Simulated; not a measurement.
## SnI2 (model cell, started as fluorite), mode at q = (0, -0.5, -0.5) of 52.3i cm⁻¹, pattern of space group no. 11: energy from the parent against largest atomic shift, fitted and tested on a withheld row

System: SnI2 (model cell, started as fluorite), mode at q = (0, -0.5, -0.5) of 52.3i cm⁻¹, pattern of space group no. 11, 2 Sn and 4 I in the cell. Cell as run: a = 5.536, b = 5.536, c = 7.829 Å, angles 90.0, 90.0, 90.0°, 6 atoms. From the study “What SnI2 (model cell, started as fluorite) distorts into”.

Method: DFT r2SCAN, scalar-relativistic, plane waves, PAW. Settings shared by all rows: cutoff 500 eV. Each path keeps the symmetry of its pattern, so a lower phase may lie along a pattern not tried. Spin-orbit coupling is left out, which can matter for the heavy elements here. The starting cell was built on a prototype and not taken from a measurement, so the phase need not exist.

Results; the value marked ? is withheld:

```tsv
largest atomic shift (Å)	energy from the parent (meV/atom)
0	0.00
0.04	-0.33
0.08	-1.30
0.14	-3.81
0.22	-8.48
0.32	-14.45
0.45	?
0.6	-0.05
```

Choose a law, fit it, and give the withheld energy from the parent (largest atomic shift = 0.45 Å).

**Law.** Measured from the parent, where it is zero, the energy is expanded in even powers of the amplitude, as for a mode whose two signs are alike. In symbols, E = c2 u² + c4 u⁴ + c6 u⁶, with energy from the parent in meV/atom.

**Fit.** Least squares on 6 rows gives c2 = -207.263, c4 = 674.175 and c6 = -274.524.

```tsv
largest atomic shift (Å)	computed	fit	computed − fit
0.04	-0.33	-0.330	0.000
0.08	-1.30	-1.299	-0.001
0.14	-3.81	-3.805	-0.005
0.22	-8.48	-8.483	0.003
0.32	-14.45	-14.449	-0.001
0.6	-0.05	-0.050	0.000
```

The quadratic term is negative, so the parent is unstable along this mode; the fit's minimum lies at u = 0.414 Å, 17.1 meV/atom down.

**Prediction.** At largest atomic shift = 0.45 Å the law predicts -16.605 meV/atom. The computed value is -16.71 meV/atom, 0.105 below the prediction (0.6 % of it). The row lies between fitted rows, so this is an interpolation. The miss is 44 times the rms residual of the fit, 0.002.

Measured cost of this study's runs, whether or not they are used above (r2SCAN, SnI2, cutoff 500 eV), all on 4 threads of Arm Neoverse V1, shared host:

| run | atoms | k-mesh | q-mesh | runs | wall time |
| --- | --- | --- | --- | --- | --- |
| SCF | 3 | 4×4×4 | – | 1 | 2.9 s |
| cell relaxation | 3 | 6×6×6 | – | 1 | 8.2 s |
| cell relaxation | 3 | 8×8×8 | – | 1 | 12 s |
| DFPT phonons | 3 | 8×8×8 | – | 1 | 5.3 min |
| DFPT phonons | 3 | 8×8×8 | 2×2×2 | 1 | 10 min |
| SCF | 6 | 4×4×4 | – | 24 | 8.7 to 18 s each |
| cell relaxation | 6 | 4×4×4 | – | 3 | 58 s to 4.7 min each |
| cell relaxation | 6 | 6×4×4 | – | 1 | 2.6 min |

[Logs are printed without paths, hosts, clocks, repeated set-up lines and the standing remarks that a program may print on its own settings, such as how far it seeks lower states.]

[Hosts, paths, dates, database ids (printed as entryN), source tags and the programs' standing remarks are cut or masked in the printed files.]
